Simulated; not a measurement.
**Ni(111) with 4 thermally displaced layers, 2x2: scattering by thermal displacements**

Wanted: the phonon-limited resistivity of Ni at 180 K by the Landauer route.

Calculated with an electronic-structure code; plane-wave DFT, PBE, PAW files, collinear spin; ballistic transport by layer matching (Landauer), zero bias; PAW set soft_1.

## (1) Starting point

The cell holds 40 atoms: 40 Ni. Its edges and angles: a = 4.984 Å, b = 4.984 Å, c = 20.397 Å, α = 93.5°, β = 86.5°, γ = 120.0°. It derives from Ni. Regions: lead, 24 atoms (24 Ni); scattering region, 16 atoms (16 Ni). The structure is stacked along c, and the current runs across the ab planes.

## (2) With 4 displaced layers

Each atom of 4 layers is moved at random, by amounts drawn from a normal law 0.0506 Å wide in each direction from the Debye model (450 K) at 180 K. The layers about the cell's end stay perfect and serve as the lead. Disorder leaves little or no symmetry, which makes such runs dear. Energies from -0.05 to 0.05 eV in steps of 0.05 eV are too few for the program's thermal sum, so it prints no conductance; for a metal the transmission near the Fermi level serves, at a fraction of the cost.

o

The input, input.yaml:

```yaml
crystal:
  lattice:
    - [4.9836885938, 0.0, 0.0]
    - [-2.4918442969, 4.3160009268, 0.0]
    - [1.2459221485, -0.7193334878, 20.3458234862]
  atoms:
    - { symbol: Ni, position: [0.9916666667, 0.0083333333, 0.05], spin: 1.0 }
    - { symbol: Ni, position: [0.9916666667, 0.5083333333, 0.05], spin: 1.0 }
    - { symbol: Ni, position: [0.4916666667, 0.0083333333, 0.05], spin: 1.0 }
    - { symbol: Ni, position: [0.4916666667, 0.5083333333, 0.05], spin: 1.0 }
    - { symbol: Ni, position: [0.1416666667, 0.3583333333, 0.15], spin: 1.0 }
    - { symbol: Ni, position: [0.1416666667, 0.8583333333, 0.15], spin: 1.0 }
    - { symbol: Ni, position: [0.6416666667, 0.3583333333, 0.15], spin: 1.0 }
    - { symbol: Ni, position: [0.6416666667, 0.8583333333, 0.15], spin: 1.0 }
    - { symbol: Ni, position: [0.2916666667, 0.2083333333, 0.25], spin: 1.0 }
    - { symbol: Ni, position: [0.2916666667, 0.7083333333, 0.25], spin: 1.0 }
    - { symbol: Ni, position: [0.7916666667, 0.2083333333, 0.25], spin: 1.0 }
    - { symbol: Ni, position: [0.7916666667, 0.7083333333, 0.25], spin: 1.0 }
    - { symbol: Ni, position: [0.9419035902, 0.0570488732, 0.3515941464], spin: 1.0 }
    - { symbol: Ni, position: [0.9394398252, 0.5521976704, 0.350900086], spin: 1.0 }
    - { symbol: Ni, position: [0.4607667185, 0.0691546587, 0.3482482553], spin: 1.0 }
    - { symbol: Ni, position: [0.4251332819, 0.5510368211, 0.350102869], spin: 1.0 }
    - { symbol: Ni, position: [0.0672725505, 0.4052490887, 0.4468986661], spin: 1.0 }
    - { symbol: Ni, position: [0.081163239, 0.9018156406, 0.4492126625], spin: 1.0 }
    - { symbol: Ni, position: [0.6020196009, 0.4205131187, 0.4496800502], spin: 1.0 }
    - { symbol: Ni, position: [0.6015042727, 0.9006736045, 0.4508749823], spin: 1.0 }
    - { symbol: Ni, position: [0.2517079084, 0.2591280427, 0.5481492743], spin: 1.0 }
    - { symbol: Ni, position: [0.2295230627, 0.753053617, 0.5505481119], spin: 1.0 }
    - { symbol: Ni, position: [0.7302455667, 0.2558127579, 0.5496036555], spin: 1.0 }
    - { symbol: Ni, position: [0.7482748231, 0.7609996296, 0.5508845973], spin: 1.0 }
    - { symbol: Ni, position: [0.883936652, 0.1071376614, 0.6519514795], spin: 1.0 }
    - { symbol: Ni, position: [0.8988279756, 0.5941872252, 0.653768474], spin: 1.0 }
    - { symbol: Ni, position: [0.4098180004, 0.1176111493, 0.6506582856], spin: 1.0 }
    - { symbol: Ni, position: [0.3962176728, 0.6262553586, 0.6548794944], spin: 1.0 }
    - { symbol: Ni, position: [0.0416666667, 0.4583333333, 0.75], spin: 1.0 }
    - { symbol: Ni, position: [0.0416666667, 0.9583333333, 0.75], spin: 1.0 }
    - { symbol: Ni, position: [0.5416666667, 0.4583333333, 0.75], spin: 1.0 }
    - { symbol: Ni, position: [0.5416666667, 0.9583333333, 0.75], spin: 1.0 }
    - { symbol: Ni, position: [0.1916666667, 0.3083333333, 0.85], spin: 1.0 }
    - { symbol: Ni, position: [0.1916666667, 0.8083333333, 0.85], spin: 1.0 }
    - { symbol: Ni, position: [0.6916666667, 0.3083333333, 0.85], spin: 1.0 }
    - { symbol: Ni, position: [0.6916666667, 0.8083333333, 0.85], spin: 1.0 }
    - { symbol: Ni, position: [0.8416666667, 0.1583333333, 0.95], spin: 1.0 }
    - { symbol: Ni, position: [0.8416666667, 0.6583333333, 0.95], spin: 1.0 }
    - { symbol: Ni, position: [0.3416666667, 0.1583333333, 0.95], spin: 1.0 }
    - { symbol: Ni, position: [0.3416666667, 0.6583333333, 0.95], spin: 1.0 }
magnetization:
  spin_polarized: true
kpoints:
  mp_grid: { grid: [5, 5, 1] }
hamiltonian:
  xc: pbe
  pseudopotentials: { kind: paw, paw: { folder: soft_1 } }
scf:
  occupations: { method: fermi_dirac, width: 0.1 }
output:
  transmission:
    leads: [[0, 4]]
    kmesh: [10, 10]
    e_range: [-0.05, 0.05]
    de: 0.05
  write_potential: true
  write_density: true
  volumetric_format: npy
  elf: true
```

On the command line:

```
dft run input.yaml --threads 4 --pin off --max-ram 15360MiB --backend cpu --events-out ev --progress --plain --runs-dir out
```

Numbers of over 12 decimals in the logs are rounded to 6 here.

The program printed:

```text
Engine: dft, aarch64-unknown-linux-gnu
Pseudopotentials: kind: paw
Pseudopotential: Ni, paw, valence charge 18, recommended cutoff 420 eV (normal), soft_1/Ni.paw
Functional definition: PBE
  parameter kappa = 0.804
  parameter beta = 0.066725
  exchange = pbe_x(kappa = kappa, mu = beta*pi^2/3)
  correlation = pbe_c(beta = beta)
Crystal: 40 atoms, lattice volume = 437.631 Å³
Basis set: ecut = 420 eV, 8543 PW (Γ)
Bands: 456, of which v1, the nominal top of the filled ones, is band 360 counted from 1 (359 counted from 0)
Symmetry: 1 space group operations
Space group: P1 (ITA 1), of the structure as read, at distance tolerance 7.6e-5 Å
Magnetic group: BNS 1.1 (UNI 1), of the structure as read, at distance tolerance 7.6e-5 Å
k-points: 13 of 25 (time reversal used)
Non-local potential: Ni, projectors of the file, l = 0: 3, l = 1: 2, l = 2: 3, l = 3: 1
PAW form: soft (Blöchl's): semilocal exchange-correlation on the pseudo side does not see the compensation charge
PAW one-centre angular grid: Ni, 590 points (default); XC on 64 Gauss nodes
Initial density: superposition of atomic densities (chi_scale 0.1, normalization cell)
Starting moments: Σ|m| = 40 μB on 40 of 40 sites
Initial wavefunctions: pseudopotential atomic-orbital guess
Functional: x = pbe(κ = 0.804, μ = 0.219515), c = pbe(β = 0.066725)
iter 1 solved again at ethr=2.76e-3 eV; its pass at ethr=3.10e-3 eV (dr2=1.99e1 eV) is discarded
SCF iter   1: F=—  HF=-233561.792914 eV  |F-HF|=—  |Δ(HF+E_count)|=         —  Δρ=4.59e-2 (↑4.59e-2 ↓4.49e-2)  dr2=1.99e1  dr2_m=3.64e-1  M=32.602 μB ∫|m|=34.756 μB  β_m=0.30  ethr=2.76e-3  ⟨swp⟩=2.0  Hψ=55218  notcnv=0
Mixer restart at iter 1: flushing history
preconditioner: auto → Kerker (q_TF=auto, 2.964 Å⁻¹)  [metal: Δε(μ)=0.001 eV  Ē_g=8.746 eV  σ=0.100 eV  W_gap=0.00  n_scr=206 (ndim 8)  ℏωp=35.5 eV  f_vac=0.000  D(μ)=61.14/eV (n_scr^D=894)]
spin=Collinear: Kerker preconditioning applied to the charge; magnetization (m = ρ↑ − ρ↓) channel mixes plain (no charge-response kernel on spin).
SCF iter   2: F=—  HF=-233561.380562 eV  |F-HF|=—  |Δ(HF+E_count)|=   4.12e-1  Δρ=1.31e-2 (↑1.20e-2 ↓1.31e-2)  dr2=6.60e-1  dr2_m=3.96e-1  M=31.082 μB ∫|m|=33.502 μB  β_m=0.32  ethr=2.76e-3  ⟨swp⟩=3.0  Hψ=19072  notcnv=0  defer=2
SCF iter   3: F=—  HF=-233571.982459 eV  |F-HF|=—  |Δ(HF+E_count)|=    1.06e1  Δρ=1.57e-2 (↑7.46e-3 ↓1.57e-2)  dr2=4.95e-1  dr2_m=3.73e-1  M=30.046 μB ∫|m|=32.731 μB  β_m=0.66  ethr=9.17e-5  ⟨swp⟩=2.0  Hψ=19532  notcnv=0  defer=1497
SCF iter   4: F=—  HF=-233587.799515 eV  |F-HF|=—  |Δ(HF+E_count)|=    1.58e1  Δρ=2.45e-2 (↑9.03e-3 ↓2.45e-2)  dr2=2.87e0  dr2_m=3.05e-1  M=27.448 μB ∫|m|=30.698 μB  β_m=0.24  ethr=6.88e-5  ⟨swp⟩=2.7  Hψ=22299  notcnv=0  defer=1525
SCF iter   5: F=—  HF=-233586.931746 eV  |F-HF|=—  |Δ(HF+E_count)|=   8.68e-1  Δρ=5.70e-3 (↑5.49e-3 ↓5.70e-3)  dr2=1.35e-1  dr2_m=6.79e-2  M=28.196 μB ∫|m|=31.272 μB  β_m=0.52  ethr=6.88e-5  ⟨swp⟩=2.0  Hψ=22133  notcnv=0  defer=1553
SCF iter   6: F=—  HF=-233589.536126 eV  |F-HF|=—  |Δ(HF+E_count)|=    2.60e0  Δρ=2.76e-3 (↑2.76e-3 ↓2.02e-3)  dr2=4.49e-2  dr2_m=1.80e-3  M=26.552 μB ∫|m|=29.936 μB  β_m=0.64  ethr=1.87e-5  ⟨swp⟩=2.0  Hψ=22961  notcnv=0  defer=1570
SCF iter   7: F=—  HF=-233589.544998 eV  |F-HF|=—  |Δ(HF+E_count)|=   8.87e-3  Δρ=1.37e-3 (↑1.13e-3 ↓1.37e-3)  dr2=7.35e-3  dr2_m=4.50e-3  M=26.621 μB ∫|m|=30.023 μB  β_m=0.78  ethr=6.24e-6  ⟨swp⟩=2.0  Hψ=21818  notcnv=0  defer=1570
SCF iter   8: F=—  HF=-233589.550003 eV  |F-HF|=—  |Δ(HF+E_count)|=   5.00e-3  Δρ=1.16e-3 (↑6.96e-4 ↓1.16e-3)  dr2=9.01e-3  dr2_m=3.66e-4  M=26.520 μB ∫|m|=29.943 μB  β_m=0.66  ethr=1.02e-6  ⟨swp⟩=2.0  Hψ=20540  notcnv=0  defer=1570
[...]
SCF iter  11: F=—  HF=-233589.550916 eV  |F-HF|=—  |Δ(HF+E_count)|=   2.62e-5  Δρ=1.11e-4 (↑4.75e-5 ↓1.11e-4)  dr2=1.09e-4  dr2_m=6.51e-6  M=26.538 μB ∫|m|=29.955 μB  β_m=0.72  ethr=1.98e-8  ⟨swp⟩=2.0  Hψ=20478  notcnv=0  defer=1570
SCF iter  12: F=—  HF=-233589.550910 eV  |F-HF|=—  |Δ(HF+E_count)|=   6.00e-6  Δρ=6.31e-5 (↑1.87e-5 ↓6.31e-5)  dr2=3.30e-5  dr2_m=4.53e-6  M=26.538 μB ∫|m|=29.955 μB  β_m=0.75  ethr=1.52e-8  ⟨swp⟩=2.5  Hψ=20922  notcnv=0  defer=1570
SCF iter  13: F=—  HF=-233589.550905 eV  |F-HF|=—  |Δ(HF+E_count)|=   4.40e-6  Δρ=4.57e-5 (↑1.22e-5 ↓4.57e-5)  dr2=1.96e-5  dr2_m=1.53e-6  M=26.537 μB ∫|m|=29.954 μB  β_m=0.88  ethr=4.59e-9  ⟨swp⟩=2.2  Hψ=15896  notcnv=0  defer=1570
SCF iter  14: F=—  HF=-233589.550909 eV  |F-HF|=—  |Δ(HF+E_count)|=   3.98e-6  Δρ=3.57e-5 (↑1.68e-5 ↓3.57e-5)  dr2=1.25e-5  dr2_m=5.33e-7  M=26.538 μB ∫|m|=29.955 μB  β_m=0.68  ethr=2.72e-9  ⟨swp⟩=2.0  Hψ=16197  notcnv=0  defer=1570
SCF iter  15: F=—  HF=-233589.550908 eV  |F-HF|=—  |Δ(HF+E_count)|=   1.04e-6  Δρ=1.12e-5 (↑5.19e-6 ↓1.12e-5)  dr2=1.86e-6  dr2_m=9.47e-8  M=26.539 μB ∫|m|=29.955 μB  β_m=0.67  ethr=1.74e-9  ⟨swp⟩=2.0  Hψ=17370  notcnv=0  defer=1570
SCF iter  16: F=—  HF=-233589.550908 eV  |F-HF|=—  |Δ(HF+E_count)|=   2.16e-8  Δρ=8.12e-6 (↑3.40e-6 ↓8.12e-6)  dr2=6.67e-7  dr2_m=4.04e-8  M=26.539 μB ∫|m|=29.955 μB  β_m=0.58  ethr=2.59e-10  ⟨swp⟩=1.6  Hψ=14957  notcnv=0  defer=1570
SCF iter  17: F=—  HF=-233589.550908 eV  |F-HF|=—  |Δ(HF+E_count)|=   1.04e-8  Δρ=4.92e-6 (↑1.65e-6 ↓4.92e-6)  dr2=1.34e-7  dr2_m=2.22e-8  M=26.539 μB ∫|m|=29.955 μB  β_m=0.69  ethr=9.27e-11  ⟨swp⟩=2.4  Hψ=17508  notcnv=0  defer=1570
SCF iter  18: F=—  HF=-233589.550908 eV  |F-HF|=—  |Δ(HF+E_count)|=  8.44e-10  Δρ=1.06e-6 (↑8.88e-7 ↓1.06e-6)  dr2=1.91e-8  dr2_m=6.26e-10  M=26.539 μB ∫|m|=29.955 μB  β_m=0.74  ethr=1.86e-11  ⟨swp⟩=2.2  Hψ=17460  notcnv=0  defer=1570
SCF iter  19: F=—  HF=-233589.550908 eV  |F-HF|=—  |Δ(HF+E_count)|=   4.39e-9  Δρ=2.41e-6 (↑8.85e-7 ↓2.41e-6)  dr2=7.28e-8  dr2_m=2.99e-9  M=26.539 μB ∫|m|=29.955 μB  β_m=0.59  ethr=2.65e-12  ⟨swp⟩=2.0  Hψ=21264  notcnv=0  defer=1570  recentre
SCF iter  20: F=-233589.550908 eV  HF=-233589.550908 eV  |F-HF|=7.31e-8  |Δ(HF+E_count)|=  5.82e-10  Δρ=3.59e-6 (↑9.05e-7 ↓3.59e-6)  dr2=7.90e-8  dr2_m=7.40e-9  M=26.539 μB ∫|m|=29.955 μB  ethr=2.65e-12  ⟨swp⟩=7.3  Hψ=52937  notcnv=0
SCF 1 converged in 20 iterations: F = -233589.550908 eV  dr2 = 7.90e-8
  greatest PAW one-centre occupation: 1.001 electrons in one spin orbital (limit 2), on the Ni atom at site 20 (counted from 0), in its partial waves of l = 1
transmission: 279 of 2704 steps passed
transmission: 546 of 2704 steps passed
[...]
transmission: 2704 of 2704 steps passed
SCF converged after 20 iterations
Magnetization: 26.5388 μB (373.2694 up, 346.7306 down)
Absolute magnetization: 29.9939 μB (∫|ρ↑−ρ↓|, with the PAW one-centre terms)
Spin contamination: 0.2877 ħ² per cell (⟨S²⟩ above its minimum at these occupations)
Per-site moments (μB) at R_I (Å): [(0.701059, 1.027886), (0.700676, 1.027886), (0.702643, 1.027886), (0.700773, 1.027886), (0.700698, 1.027886), (0.701775, 1.027886), (0.701423, 1.027886), (0.700813, 1.027886), (0.701746, 1.021476), (0.701513, 1.019520), (0.701102, 0.996734), (0.696883, 1.027886), (0.701114, 0.996208), (0.701567, 0.973561), (0.703830, 0.988804), (0.701616, 0.999282), (0.707278, 0.971352), (0.703606,  [...]
Free energy (F): -233589.550908 eV
Harris-Foulkes:  -233589.550908 eV  (|F-HF|=7.31e-8)
Internal energy: -233587.449375 eV  (E = F + TS)
E sigma→0 (E₀):  -233588.500141 eV
Entropy (-TS):   -2.101534 eV (-52.538 meV/atom)
Fermi energy:    17.828466 eV
--- Per-component energies (eV) ---
  E_band       = -11623.613871
  E_kinetic    = 13563.845126
  E_local      = -110076.540295  (includes V_loc(G=0)·N_el)
  E_nonlocal   = -4700.975900
  E_hartree    = 59665.929784
  E_xc         = -4512.926885
  E_vxc        = -5822.673268  (∫ρ·V_xc dr)
  E_paw        = -66247.914206  (= ΣΔE_a)
  E_vpaw       = -23919.177599  (= ΣTr[D̂ρ^β])
  E_aug_tail   = 0.042103  (compensation charges beyond the density's cutoff)
  E_ewald      = -121278.909102
  E_smearing   = -2.101534  (= −TS)
  E_closure    = -0.000000  (closes the sum)
  Σ components = -233589.550908   (vs F -233589.550908, Δ=0.00e0)
--- Band table (eV; the first three rows and the last of 26) ---
  k-point 0 ↑: bands = [... 356 lower, 17.2594, 17.2648, 17.2681, 17.2747, 17.2772, 17.2848, 17.2892, 17.2926, ... 92 higher]
  k-point 1 ↑: bands = [... 356 lower, 17.1888, 17.1918, 17.1926, 17.1991, 17.2104, 17.2332, 17.2618, 17.2780, ... 92 higher]
  k-point 2 ↑: bands = [... 356 lower, 17.1678, 17.1788, 17.1956, 17.2018, 17.2224, 17.2327, 17.2363, 17.2411, ... 92 higher]
  k-point 12 ↓: bands = [... 356 lower, 17.9479, 18.0002, 18.0486, 18.0621, 18.0734, 18.0784, 18.0855, 18.0963, ... 92 higher]
--- Transmission ---
  basis      : 199 plane waves across, 26 finite elements along
  points     : 52, standing for a mesh of 10 x 10
  energies   : 3 from -0.050000 to 0.050000 eV about the Fermi level, 0.050000 eV apart; the leads are filled to 0.000000 eV, and channels, transmission and decay are at 0.000000 eV
  crystal 0  : Ni4, at the sites [0, 4], period 2.0346 Å, over 12.21 Å; its Hamiltonian steps by up to 3.1 meV
    offset         : up to 0.0000 Å between an atom of the period and one for which it stands
    channels       : 2.490000e0 up, 7.160000e0 down
    conductance    : none, the energies end too early or step too widely for 300 K: set another output.transmission.e_range or a lower de, or, where they end at an eighth of basis.ecutwfc, a higher one
  junction   : crystal 0 to crystal 0, 0.69 to 19.00 Å
    transmission   : 2.472715e0 up, 6.246956e0 down
    conductance    : none, the energies end too early or step too widely for 300 K: set another output.transmission.e_range or a lower de, or, where they end at an eighth of basis.ecutwfc, a higher one
```

The job ended after 24 min (4 threads of Arm Neoverse V1, shared host; peak memory 6.2 GiB; 89 min of CPU time).

This step gave:

```yaml
free_energy: -233589.5509 eV
energy_at_zero_smearing: -233588.5001 eV
fermi_energy: 17.83 eV
magnetization: 26.54 μB
absolute_magnetization: 29.99 μB
cell_area: 21.51 Å²
transmission_spin_up: 2.473
transmission_spin_down: 6.247
open_channels_spin_up: 2.49
open_channels_spin_down: 7.16
step_of_the_lead_s_potential: 3.1 meV
```

Per spin. Table of transmission, zone mean by energy, zero at the Fermi level:

```
energy (eV)  T up  T down
    -0.0500  2.47    5.68
     0.0000  2.47    6.25
     0.0500  2.47    6.10
```

Per spin. The open channels, zone mean by energy, zero at the Fermi level:

```
energy (eV)  lead up  lead down
    -0.0500     2.49        6.5
     0.0000     2.49       7.16
     0.0500     2.53          7
```

Transmission over k1 and k2. At 0.0000 eV from the Fermi level, spin up.

Ten even steps from '_' (1.88) to '@' (2.99):
```
......@@......@@@@@@
@@..__@@@@....@@@@@@
@@@@@@__@@__@@@@@@@@
..__@@@@____@@@@__..
....______@@______..
....__@@@@____@@@@__
@@@@@@@@@@__@@__@@@@
@@@@@@@@....@@@@__..
..@@@@@@......@@....
....@@@@......@@@@..
```
Columns: k1 (b1) from -0.5 to 0.4; rows upwards: k2 (b2) from -0.5 to 0.4.

Open channels over k1 and k2. At 0.0000 eV from the Fermi level, spin up.

Ten even steps from '_' (2.00) to '@' (3.00):
```
______@@______@@@@@@
@@____@@@@____@@@@@@
@@@@@@__@@__@@@@@@@@
____@@@@____@@@@____
__________@@________
______@@@@____@@@@__
@@@@@@@@@@__@@__@@@@
@@@@@@@@____@@@@____
__@@@@@@______@@____
____@@@@______@@@@__
```
Columns: k1 (b1) from -0.5 to 0.4; rows upwards: k2 (b2) from -0.5 to 0.4.

Transmission over k1 and k2. At 0.0000 eV from the Fermi level, spin down.

Ten even steps from '_' (4.96) to '@' (8.47):
```
::::==++==::::..@@..
**==..____..==##@@@@
##++____--____++##..
::--__--****::__--::
::::..__**##**__..::
::::--__::****--__--
##..##++____--____++
**@@@@##==..____..==
::..@@..::::==++==::
::::**##::::::##**::
```
Columns: k1 (b1) from -0.5 to 0.4; rows upwards: k2 (b2) from -0.5 to 0.4.

Open channels over k1 and k2. At 0.0000 eV from the Fermi level, spin down.

Ten even steps from '_' (6.0) to '@' (10.0):
```
____::++::______@@__
##::________::##@@@@
##++__::++::__++##__
__::__++++++++__::__
______::++++++::____
____::__++++++++__::
##__##++__::++::__++
##@@@@##::________::
____@@______::++::__
____####______####__
```
Columns: k1 (b1) from -0.5 to 0.4; rows upwards: k2 (b2) from -0.5 to 0.4.

Spin density in the ca plane at fractional y = 0.551, with atoms of Ni within 0.2 Å of it.

Ten even steps from '0' (0.0 e/Å³) to '9' (2.2 e/Å³), each cell a mean:
```
00000000000006920000000000000023000000000000
00000000000002310000000000000056100000000000
00000000000000000000000000000011000000000000
00000000000000000000000000000000000000000000
00000000000000000000000000000000000010000000
00000000000000000000000000000000000120000000
00000000000003510000000000000000000000000000
00000000000005820000000000000022000000000000
00000000000001200000000000000023000000000000
00000000000000000000000000000000000000000000
00000000000000000000000000000000000000000000
00000000000000000000000000000000000121000000
00000000000002300000000000000000000010000000
```
Columns run along c (16.0 Å, from fractional 0.11 to 0.89 of the cell), rows up along a (5.0 Å). Atoms in or near the plane, at fractional coordinates: Ni at (0.35, 0.94), Ni at (0.35, 0.43), Ni at (0.65, 0.90).

Valence density in the ca plane at fractional y = 0.551, with atoms of Ni within 0.2 Å of it. It is the smooth field of the valence electrons, not physical close to the nuclei.

Ten steps, logarithmic in the rise over the least value, from '0' (0 e/Å³) to '9' (45 e/Å³), each cell a mean:
```
00000000000048972000000000001477410121000000
00000000100026751000000000001589510000000000
00111001220002320012100000000356310000000000
00111002321000000024310001000012101232000000
00010001210000000024420011000000002564100000
00000000000014420012210000000000002575100000
00000000000038861000000000000133101343100000
00000000000048962000000000000377410010000000
00110001110025641000000000000377410000000000
00111002321001210012100000000134200111000000
00111002321000000023310011000011001353100000
00000000110012210024310011000000002575100000
00000000000036751011100000000133101464100000
```
Columns run along c (16.0 Å, from fractional 0.11 to 0.89 of the cell), rows up along a (5.0 Å). Atoms in or near the plane, at fractional coordinates: Ni at (0.35, 0.94), Ni at (0.35, 0.43), Ni at (0.65, 0.90).

ELF in the ca plane at fractional y = 0.551, with atoms of Ni within 0.2 Å of it. It is the smooth field of the valence electrons, not physical close to the nuclei.

Values, 7 rows by 16 columns, each cell a mean:
```
0.25 0.23 0.23 0.26 0.33 0.60 0.26 0.24 0.25 0.28 0.28 0.59 0.22 0.20 0.24 0.24
0.20 0.18 0.20 0.19 0.21 0.21 0.21 0.20 0.23 0.23 0.22 0.32 0.22 0.20 0.23 0.22
0.23 0.20 0.20 0.19 0.21 0.21 0.21 0.24 0.21 0.18 0.22 0.23 0.24 0.37 0.24 0.23
0.27 0.26 0.24 0.28 0.32 0.51 0.23 0.21 0.24 0.25 0.21 0.26 0.21 0.25 0.24 0.23
0.22 0.20 0.20 0.21 0.27 0.41 0.23 0.22 0.24 0.26 0.24 0.50 0.24 0.22 0.23 0.22
0.20 0.18 0.20 0.20 0.23 0.22 0.20 0.20 0.21 0.18 0.22 0.21 0.21 0.24 0.24 0.23
0.26 0.24 0.22 0.22 0.24 0.33 0.21 0.19 0.21 0.19 0.21 0.22 0.24 0.38 0.23 0.22
```
Columns run along c (16.0 Å, from fractional 0.11 to 0.89 of the cell), rows up along a (5.0 Å). Atoms in or near the plane, at fractional coordinates: Ni at (0.35, 0.94), Ni at (0.35, 0.43), Ni at (0.65, 0.90).

Nearest the Fermi level spin up passes 2.47 of 2.49 channels of the lower lead and spin down 6.25 of 7.16.

(Part 1 of 2 ends here.)

[Logs are printed without paths, hosts, clocks, repeated set-up lines and the standing remarks that a program may print on its own settings, such as how far it seeks lower states.]

[Hosts, paths, dates, database ids (printed as entryN), source tags and the programs' standing remarks are cut or masked in the printed files.]
